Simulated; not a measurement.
# F-SnSn-F chair monolayer in a perpendicular field, part 2 of 2

Wanted: the out-of-plane response of the F-SnSn-F chair monolayer. A positive field points along +c.

Plane-wave DFT, PBE-D3(BJ), built-in PAW.

So far. Step 2 (Relaxing the slab): The lattice constant a goes from 4.587 to 4.971 Å.

## (3) Single point, field 0

A sawtooth potential applies the field, turning back in the middle of the vacuum. With the dipole correction the typed value is the field outside the slab. The induced dipole is small, so the SCF threshold is tight.

The cell differs from the one that the last finished run ended in (c 40.647 → 22.465 Å).

input.yaml reads:

```yaml
crystal:
  lattice:
    - [4.9705789355, 0.0, 0.0]
    - [-2.4852894678, 4.3046476297, 0.0]
    - [0.0, 0.0, 22.4652947245]
  atoms:
    - { symbol: F, position: [0.6666666667, 0.3333333333, 0.4006179358] }
    - { symbol: Sn, position: [0.6666666667, 0.3333333333, 0.4879487817] }
    - { symbol: Sn, position: [0.3333333333, 0.6666666667, 0.5120512183] }
    - { symbol: F, position: [0.3333333333, 0.6666666667, 0.5993820642] }
kpoints:
  mp_grid: { grid: [12, 12, 1] }
  band_path:
    path: [[0, 0, 0], [0.5, 0, 0], [0.33333333, 0.33333333, 0], [0, 0, 0]]
    npoints: 16
hamiltonian:
  xc: pbe
  dispersion: d3bj
scf:
  occupations: { method: fermi_dirac, width: 0.02585 }
  convergence: { dr2_threshold: 1.0e-10 }
efield:
  axis: 3
  dipole_correction: true
  ramp_position: 0.97
  ramp_width: 0.06
  amplitude: 0
output:
  dos: { projected: true, e_range: [-6, 5] }
  write_potential: true
  write_density: true
  volumetric_format: npy
  elf: true
```

On the command line:

```bash
$ dft run input.yaml --threads 2 --pin off --max-ram 3072MiB --backend cpu --events-out ev --progress --plain --runs-dir out
```

Numbers of over 12 decimals in the logs are rounded to 6 here.

Output:

```text
[...]
Crystal: 4 atoms, lattice volume = 480.681 Å³
Basis set: ecut = 420 eV, 9369 PW (Γ)
Bands: 26, of which v1, the nominal top of the filled ones, is band 21 counted from 1 (20 counted from 0)
Symmetry: 6 space group operations
k-points: 19 of 144 (time reversal used)
[...]
SCF iter   1: F=—  HF=-13665.309900 eV  |F-HF|=—  |Δ(HF+E_count)|=         —  Δρ=1.67e-3  dr2=2.02e-2  ethr=1.77e-3  p=0.000 e·Å  D=2.21e-14 V/Å  ΔV_dip=-0.00 eV  dr2_dipole=2.03e-9  V_vac-E_F(+/−)=7.04/7.04 eV  ⟨swp⟩=12.1  Hψ=3265  notcnv=0
efield: sawtooth ramp at fractional position 0.9700 (set: `efield.ramp_position`, or a place that a band, a saddle search or an elastic batch's reference lends), width 0.0600; the density the first Hamiltonian is built on has a dipole p = 0.000 e·Å; the dipole correction subtracts the counter field D = 2.21e-14 V/Å, which shifts the + side's vacuum level by -0.00 eV against the − side's; the planar-averaged density in the ramp window peaks in size at 1.7e-6 e/Å³
[...]
SCF iter   2: F=—  HF=-13665.308234 eV  |F-HF|=—  |Δ(HF+E_count)|=   1.67e-3  Δρ=1.86e-3  dr2=1.41e-2  ethr=4.81e-5  p=0.000 e·Å  D=2.34e-5 V/Å  ΔV_dip=-0.00 eV  dr2_dipole=1.51e-8  V_vac-E_F(+/−)=6.86/6.86 eV  ⟨swp⟩=3.8  Hψ=1318  notcnv=0  defer=17
[...]
SCF iter   9: F=-13665.305186 eV  HF=-13665.305186 eV  |F-HF|=3.24e-10  |Δ(HF+E_count)|=   1.45e-9  Δρ=9.41e-8  dr2=3.13e-11  ethr=1.00e-12  p=-0.000 e·Å  D=-1.12e-7 V/Å  ΔV_dip=0.00 eV  dr2_dipole=1.26e-12  V_vac-E_F(+/−)=6.92/6.92 eV  ⟨swp⟩=9.4  Hψ=1581  notcnv=0
SCF 1 converged in 9 iterations: F = -13665.305186 eV  dr2 = 3.13e-11
[...]
NSCF: frozen V_eff on 49 k-points
efield: sawtooth ramp at fractional position 0.9700 (kept from the solve that this one continues, or follows in the run), width 0.0600; the density the first Hamiltonian is built on has a dipole p = -0.000 e·Å; the dipole correction subtracts the counter field D = -1.12e-7 V/Å, which shifts the + side's vacuum level by +0.00 eV against the − side's; the planar-averaged density in the ramp window peaks in size at 1.7e-6 e/Å³
[...]
SCF converged after 9 iterations
Free energy (F): -13665.305186 eV
[...]
Internal energy: -13665.304436 eV  (E = F + TS)
E sigma→0 (E₀):  -13665.304811 eV
Entropy (-TS):   -0.000750 eV (-0.187 meV/atom)
Fermi energy:    -4.437931 eV
Dipole field:    D = 0.000001 V/Å  (p = 0.000002 e·Å, saw-weighted, corrected)
Work function:   Φ+ = 6.9248 eV   Φ− = 6.9248 eV
Levels:          The Fermi level and band energies are counted from a zero that moves with the ramp; work functions are not
[...]
--- Band table (eV; the first three rows and the last of 19) ---
  k-point 0: bands = [... 17 lower, -7.7344, -7.7344, -5.1658, -4.4461, -4.4461, -2.6062, -1.0560, -1.0560, ... 1 higher]
  k-point 1: bands = [... 17 lower, -7.7336, -7.7259, -5.6748, -4.5316, -3.9373, -2.5426, -1.0749, -0.8623, ... 1 higher]
  k-point 2: bands = [... 17 lower, -7.7319, -7.7037, -6.3179, -4.7328, -3.3653, -2.3740, -0.9305, -0.3413, ... 1 higher]
  k-point 18: bands = [... 17 lower, -7.7586, -7.4620, -7.4620, -6.0294, -0.6655, -0.6655, -0.2379, -0.2379, ... 1 higher]
```

Wall time 26 s (2 threads of Intel Xeon Platinum 8488C (Sapphire Rapids), shared host); peak memory 0.8 GiB.

Reading the cycles: dr2 is the Hartree energy of the density residual (eV), the measure of convergence; HF is the Harris–Foulkes estimate of the energy, which meets the free energy F at convergence.

Numbers from this step:

```yaml
energy_at_zero_smearing: -13665.3048 eV
work_function_upper_face: 6.925 eV
dipole_along_the_normal: 2.29e-6 e·Å
```

Running mean over a fixed 2.7 Å (it still follows the layers) of the planar mean; the ramp of the sawtooth is left out. Table of electron's electrostatic potential energy less the Fermi level by z:

z (Å), electron's electrostatic potential energy less the Fermi level (eV) and a bar from the least value:
```
      3.0       6.92 ##############################
      3.5       6.92 ##############################
      4.0       6.92 ##############################
      4.5       6.92 ##############################
      5.0       6.92 ##############################
      5.5       6.92 ##############################
      6.0       6.92 ##############################
      6.5       6.92 ##############################
      7.0       6.87 ##############################
      7.5       6.49 ############################
      8.0       5.77 ##########################
      8.5       5.09 #######################
      9.0       3.97 ###################
      9.5       2.33 #############
     10.0       0.79 #######
     10.5      -0.31 ###
     11.0      -1.13 
     11.5      -1.09 
     12.0      -0.25 ###
     12.5       0.87 #######
     13.0       2.45 #############
     13.5       4.07 ###################
     14.0       5.15 #######################
     14.5       5.82 ##########################
     15.0       6.53 #############################
     15.5       6.88 ##############################
     16.0       6.92 ##############################
     16.5       6.92 ##############################
     17.0       6.92 ##############################
     17.5       6.92 ##############################
     18.0       6.92 ##############################
     18.5       6.92 ##############################
     19.0       6.92 ##############################
     19.5       6.92 ##############################
```

The density of states has structure finer than the step of the table below, so its rows give means over 0.25 eV, whole bins alone (the curve runs from -6 to 1.99 eV). Peaks (eV: height): -3.850: 19.8, -3.300: 100.

The density of states by energy, zero at the Fermi level; means over each step:

```tsv
energy (eV)	density of states (states/eV a cell)
-5.75	1.16
-5.50	1.30
-5.25	0.0985
-5.00	0
-4.75	0
-4.50	0
-4.25	0
-4.00	5.14
-3.75	12.2
-3.50	5.79
-3.25	18.3
-3.00	3.52
-2.75	3.10
-2.50	1.13
-2.25	0.658
-2.00	0.438
-1.75	0.299
-1.50	1.21
-1.25	1.57
-1.00	2.08
-0.75	1.70
-0.50	0.997
-0.25	0.715
0.00	0.229
0.25	0.0831
0.50	0.164
0.75	0.231
1.00	0.330
1.25	0.962
1.50	2.03
1.75	1.06
```

Projected DOS per atom over height of the atomic layer and energy from the Fermi level. Layers: F Sn Sn F from below.

Ten even steps from '0' (0.0 states/eV) to '9' (5.0 states/eV), each cell a mean:
```
0110
0110
0000
0000
0000
0000
0000
0110
0110
0000
0000
0000
0000
2002
9009
7227
4114
0000
0000
0000
0000
0000
```
Columns: height of the atomic layer (Å) from 9 to 13.5 (not evenly spaced); rows upwards: energy from the Fermi level (eV) from -5.96 to 1.96.

The electronic bands at the labelled points (eV, zero at the Fermi level):

```tsv
point	band 18	band 19	band 20	band 21	band 22	band 23	band 24	band 25
Γ	-3.30	-3.30	-0.73	-0.01	-0.01	1.83	3.38	3.38
halfway	-3.29	-3.24	-2.36	-0.52	1.33	2.28	4.11	4.83
M	-3.29	-3.15	-2.89	-0.86	1.27	3.16	4.25	6.83
halfway	-3.31	-3.11	-2.92	-1.32	2.37	3.34	4.19	5.51
K	-3.32	-3.02	-3.02	-1.59	3.77	3.77	4.20	4.20
halfway	-3.30	-3.21	-2.51	-0.85	1.95	2.51	3.57	5.61
Γ	-3.30	-3.30	-0.73	-0.01	-0.01	1.83	3.38	3.38
```

ELF in the ca plane at fractional y = 0.333, with atoms of F and Sn within 0.2 Å of it. It is the smooth field of the valence electrons, not physical close to the nuclei.

Ten even steps from '0' (0.00) to '9' (0.81), each cell a mean:
```
00000000000000000122201356764100000000000000
00000000000000001357631234455200000000000000
00000000000000002589973221345410000000000000
00000000000000003798883200145420000000000000
00000000000000003798783100145420000000000000
00000000000000002599973221245410000000000000
00000000000000001367742234455300000000000000
00000000000000000123211356664100000000000000
00000000000000000000000357763100000000000000
00000000000000000000000256542101111000000000
00000000000000000000001245542101221000000000
00000000000000000000000245542101111000000000
00000000000000000000000357753100000000000000
```
Columns run along c (16.0 Å, from fractional 0.09 to 0.80 of the cell), rows up along a (5.0 Å). Atoms in or near the plane, at fractional coordinates: F at (0.40, 0.67), Sn at (0.49, 0.67).

Valence density in the ca plane at fractional y = 0.333, with atoms of F and Sn within 0.2 Å of it. It is the smooth field of the valence electrons, not physical close to the nuclei.

Ten steps, logarithmic in the rise over the least value, from '0' (0 e/Å³) to '9' (12 e/Å³), each cell a mean:
```
00000000000000000000000112211000000000000000
00000000000000000012211233321000000000000000
00000000000000000146643467631000000000000000
00000000000000000269864699852100000000000000
00000000000000000269964699852100000000000000
00000000000000000146643477642000000000000000
00000000000000000013321234321000000000000000
00000000000000000000000122211000000000000000
00000000000000000000000011110000000000000000
00000000000000000000000011110000000000000000
00000000000000000000000001110000000000000000
00000000000000000000000011110000000000000000
00000000000000000000000011110000000000000000
```
Columns run along c (16.0 Å, from fractional 0.09 to 0.80 of the cell), rows up along a (5.0 Å). Atoms in or near the plane, at fractional coordinates: F at (0.40, 0.67), Sn at (0.49, 0.67).

Electrostatic potential energy in the ca plane at fractional y = 0.333, with atoms of F and Sn within 0.2 Å of it. With pseudopotentials it is smooth inside the atoms' cores, unlike the true potential.

Ten even steps from '0' (-21 eV) to '9' (3 eV), each cell a mean:
```
99999999999999999999988766677889999999999999
99999999999999999999987421257889999999999999
99999999999999999973264024115789999999999999
99999999999999999920012199704788999999999999
99999999999999999910012299704788999999999999
99999999999999999961154036215789999999999999
99999999999999999998886310247889999999999999
99999999999999999999987665677889999999999999
99999999999999999999988877777889999999999999
99999999999999999999988877777889999999999999
99999999999999999999988877677889999999999999
99999999999999999999988877777889999999999999
99999999999999999999988877777889999999999999
```
Columns run along c (16.0 Å, from fractional 0.09 to 0.80 of the cell; values clipped at the 3rd and 97th percentile), rows up along a (5.0 Å). Atoms in or near the plane, at fractional coordinates: F at (0.40, 0.67), Sn at (0.49, 0.67).

The work function of the upper face is 6.92 eV.

## (4) Atoms held, field 0.1 V/Å

input.yaml, as its differences from that of step 3:

```diff
@@ -26,5 +26,4 @@
   ramp_width: 0.06
-  amplitude: 0
+  amplitude: 0.1
 output:
-  dos: { projected: true, e_range: [-6, 5] }
   write_potential: true
@@ -32,2 +31 @@
   volumetric_format: npy
-  elf: true
```

Output:

```text
[...]
Crystal: 4 atoms, lattice volume = 480.681 Å³
Basis set: ecut = 420 eV, 9369 PW (Γ)
Bands: 26, of which v1, the nominal top of the filled ones, is band 21 counted from 1 (20 counted from 0)
Symmetry: 6 space group operations
k-points: 19 of 144 (time reversal used)
[...]
k-point 0: bands = [... 17 lower, -7.7191, -7.7191, -5.1660, -4.4462, -4.4462, -2.6069, -1.0561, -1.0561, ... 1 higher]
  k-point 1: bands = [... 17 lower, -7.7191, -7.7133, -5.6748, -4.5317, -3.9375, -2.5433, -1.0750, -0.8624, ... 1 higher]
  k-point 2: bands = [... 17 lower, -7.7191, -7.6958, -6.3176, -4.7328, -3.3655, -2.3746, -0.9307, -0.3414, ... 1 higher]
  k-point 18: bands = [... 17 lower, -7.7545, -7.4899, -7.4305, -6.0291, -0.6700, -0.6620, -0.2414, -0.2347, ... 1 higher]
[key lines of the parts left out:]
SCF converged after 14 iterations
Free energy (F): -13665.307225 eV
Fermi energy:    -4.438015 eV
Dipole field:    D = 0.015357 V/Å  (p = 0.040794 e·Å, saw-weighted, corrected)
```

Run time: 30 s. Hardware: 2 threads; peak memory 0.75 GiB; 59 s of CPU time.

The dipole is 0.0408 e·Å.

## (5) Single point, field -0.1 V/Å

input.yaml, as its differences from that of step 4:

```diff
@@ -26,3 +26,3 @@
   ramp_width: 0.06
-  amplitude: 0.1
+  amplitude: -0.1
 output:
```

Output:

```text
[...]
Crystal: 4 atoms, lattice volume = 480.681 Å³
Basis set: ecut = 420 eV, 9369 PW (Γ)
Bands: 26, of which v1, the nominal top of the filled ones, is band 21 counted from 1 (20 counted from 0)
Symmetry: 6 space group operations
k-points: 19 of 144 (time reversal used)
[...]
k-point 0: bands = [... 17 lower, -7.7191, -7.7191, -5.1660, -4.4462, -4.4462, -2.6069, -1.0561, -1.0561, ... 1 higher]
  k-point 1: bands = [... 17 lower, -7.7191, -7.7133, -5.6748, -4.5317, -3.9375, -2.5433, -1.0750, -0.8624, ... 1 higher]
  k-point 2: bands = [... 17 lower, -7.7191, -7.6958, -6.3176, -4.7328, -3.3655, -2.3746, -0.9307, -0.3414, ... 1 higher]
  k-point 18: bands = [... 17 lower, -7.7545, -7.4899, -7.4305, -6.0291, -0.6700, -0.6620, -0.2414, -0.2347, ... 1 higher]
[key lines of the parts left out:]
SCF converged after 14 iterations
Free energy (F): -13665.307225 eV
Fermi energy:    -4.438015 eV
Dipole field:    D = -0.015357 V/Å  (p = -0.040794 e·Å, saw-weighted, corrected)
```

Elapsed: 23 s, on 2 threads; peak memory 0.75 GiB.

The dipole is -0.0408 e·Å.

## (6) Response, atoms held

This step: plane-wave DFT, PBE-D3(BJ), built-in PAW; response to a field along the normal, atoms held.

The dipoles give the slope, and the difference of two potentials shows where the field is screened.

This step gave:

* equivalent conductor thickness p/(ε₀AE): 3.450 Å
* distance between the outer atoms: 4.465 Å

Dipole of the cell against applied field:

```tsv
applied field (V/Å)	dipole of the cell (e·Å)
-0.1000	-0.0408
0.0000	2.3e-6
0.1000	0.0408
```

Local field over the applied field, running mean. From the potentials at -0.1 and 0.1 V/Å; running mean over 2.5 Å. Local field over applied field against z:

```tsv
z (Å)	local field over applied field
4.5	1.000
5.0	1.000
5.5	1.000
6.0	0.998
6.5	0.993
7.0	0.974
7.5	0.923
8.0	0.845
8.5	0.749
9.0	0.646
9.5	0.517
10.0	0.380
10.5	0.273
11.0	0.226
11.5	0.227
12.0	0.279
12.5	0.389
13.0	0.527
13.5	0.653
14.0	0.756
14.5	0.850
15.0	0.928
15.5	0.976
16.0	0.994
16.5	0.998
17.0	1.000
17.5	1.000
18.0	1.000
```

The induced electron density oscillates, so the rows of the table below give means over windows of 0.5 Å about each position, cut where the curve ends. Its maxima inside the range that stand out by 2 % of the span (Å: e/Å³ per V/Å): 8.56: 0.00235, 9.27: 0.00162, 10.53: 0.00317, 12.78: -2.2e-4, 13.48: -3.3e-4. Its minima: 8.99: 3.3e-4, 9.69: 2.2e-4, 11.93: -0.00317, 13.20: -0.00162, 13.90: -0.00235.

Electrons, planar mean, per unit field. Induced electron density against z; means over each step:

z (Å), induced electron density (e/Å³ per V/Å) and a bar from the least value:
```
      5.0    0.00000 ###############
      5.5    0.00000 ###############
      6.0    0.00001 ###############
      6.5    0.00002 ###############
      7.0    0.00010 ###############
      7.5    0.00039 #################
      8.0    0.00123 #####################
      8.5    0.00211 ##########################
      9.0    0.00098 ####################
      9.5    0.00077 ###################
     10.0    0.00108 #####################
     10.5    0.00287 ##############################
     11.0    0.00123 #####################
     11.5   -0.00141 #######
     12.0   -0.00282 
     12.5   -0.00097 ##########
     13.0   -0.00084 ##########
     13.5   -0.00099 ##########
     14.0   -0.00213 ####
     14.5   -0.00116 #########
     15.0   -0.00035 #############
     15.5   -0.00009 ##############
     16.0   -0.00002 ###############
     16.5    0.00000 ###############
     17.0    0.00000 ###############
     17.5    0.00000 ###############
```

By hand: between -0.1 and 0.1 V/Å the dipole changes by 0.08159 e·Å, a slope of 0.4079 e·Å²/V. A perfect conductor of thickness t has p = ε₀AEt, so t = 180.95 × 0.4079 / 21.397 = 3.45 Å (e/ε₀ = 180.95 V·Å, A in Å²).

The induced dipole is that of a conductor 3.45 Å thick.

## (7) Outcome

```yaml
gap_without_field: none
work_function_upper_face: 6.92 eV
equivalent_conductor_thickness_atoms_held: 3.45 Å
```

**Reading.** The induced dipole equals that of a perfect conductor 3.45 Å thick, while the outer atoms lie 4.47 Å apart. There is no gap over 0.03 eV, with or without the field. Spin-orbit coupling is left out, which matters for the bands of elements this heavy.

[Logs are printed without paths, hosts, clocks, repeated set-up lines and the standing remarks that a program may print on its own settings, such as how far it seeks lower states.]

[Hosts, paths, dates, database ids (printed as entryN), source tags and the programs' standing remarks are cut or masked in the printed files.]

[Maps of the electrostatic potential energy from the program leave out the sawtooth potential of an applied field or a dipole correction, so their vacuum need not be flat; planar profiles and work functions include it.]

[The density of states shown here was stored with 400 of the rows of the run's finer table, so its peaks can read low, often by over a quarter, or be missed, and its means over a window can be off by a tenth or more.]
